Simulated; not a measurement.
Entries from a set of simulations; values are calculated unless marked as measured.

**Simulated STM of Cl-SnSn-Cl chair, 3 layers, AB**

The cell holds 12 atoms: 6 Cl and 6 Sn. Cell: a = 4.867 Å, b = 4.867 Å, c = 39.200 Å, α = 90.0°, β = 90.0°, γ = 120.0°. Vacuum lies along c.

| Item | Value |
| --- | --- |
| method | plane-wave DFT, PBE-D3(BJ), built-in PAW; Tersoff-Hamann images (and 1 further level or step) |
| program | unnamed code |
| settings of one run | cutoff 420 eV, 18×18×1 k-mesh, Fermi-Dirac occupations, smearing width 0.05 eV, surface Cl-SnSn-Cl chair, 3 layers, AB, biases (-1, -1.5, -2.5, 1, 1.5, 2.5) V, heights (3, 5) Å |
| cost | 4 runs, 9.3 min in all on 4 threads of Arm Neoverse V1, shared host (the runs of this entry) |
| notes | The program’s warnings: published levels not confirmed and xc potential rough in thin density. Spin-orbit coupling is left out, which matters for the bands of elements this heavy. |
| work function | 6.34 eV |
| filled states, sample bias -1 V, setpoint the mean density at 3 Å | corrugation 1.5 Å, highest 1.1 Å off the nearest upper atom (Cl) |
| filled states, sample bias -1 V, setpoint the mean density at 5 Å | corrugation 0.31 Å, highest 1.4 Å off the nearest upper atom (Cl) |
| filled states, sample bias -1.5 V, setpoint the mean density at 3 Å | corrugation 1.2 Å, highest 1.2 Å off the nearest upper atom (Cl) |
| filled states, sample bias -1.5 V, setpoint the mean density at 5 Å | corrugation 0.33 Å, highest 2.8 Å off the nearest upper atom (Cl) |
| filled states, sample bias -2.5 V, setpoint the mean density at 3 Å | corrugation 0.45 Å, highest over Cl |
| filled states, sample bias -2.5 V, setpoint the mean density at 5 Å | corrugation 0.13 Å, highest over Cl |
| empty states, sample bias +1 V, setpoint the mean density at 5 Å | corrugation 0.50 Å, highest over Cl |
| empty states, sample bias +1.5 V, setpoint the mean density at 3 Å | corrugation 1.1 Å, highest over Cl |
| empty states, sample bias +1.5 V, setpoint the mean density at 5 Å | corrugation 0.62 Å, highest over Cl |
| empty states, sample bias +2.5 V, setpoint the mean density at 3 Å | corrugation 0.88 Å, highest over Cl |
| empty states, sample bias +2.5 V, setpoint the mean density at 5 Å | corrugation 0.27 Å, highest over Cl |

The bright spots lie over a point to the side of Cl or, by bias and height, over a site between the upper atoms or, by bias and height, over Cl in the filled states and over Cl in the empty states, with corrugations from 0.13 to 1.5 Å. Between 3 and 5 Å the density falls as exp(−2κz) with κ from 1.10 to 1.63 Å⁻¹, so the current drops by a factor of 9.1 to 26 per ångström.

[Hosts, paths, dates, database ids (printed as entryN), source tags and the programs' standing remarks are cut or masked in the printed files.]
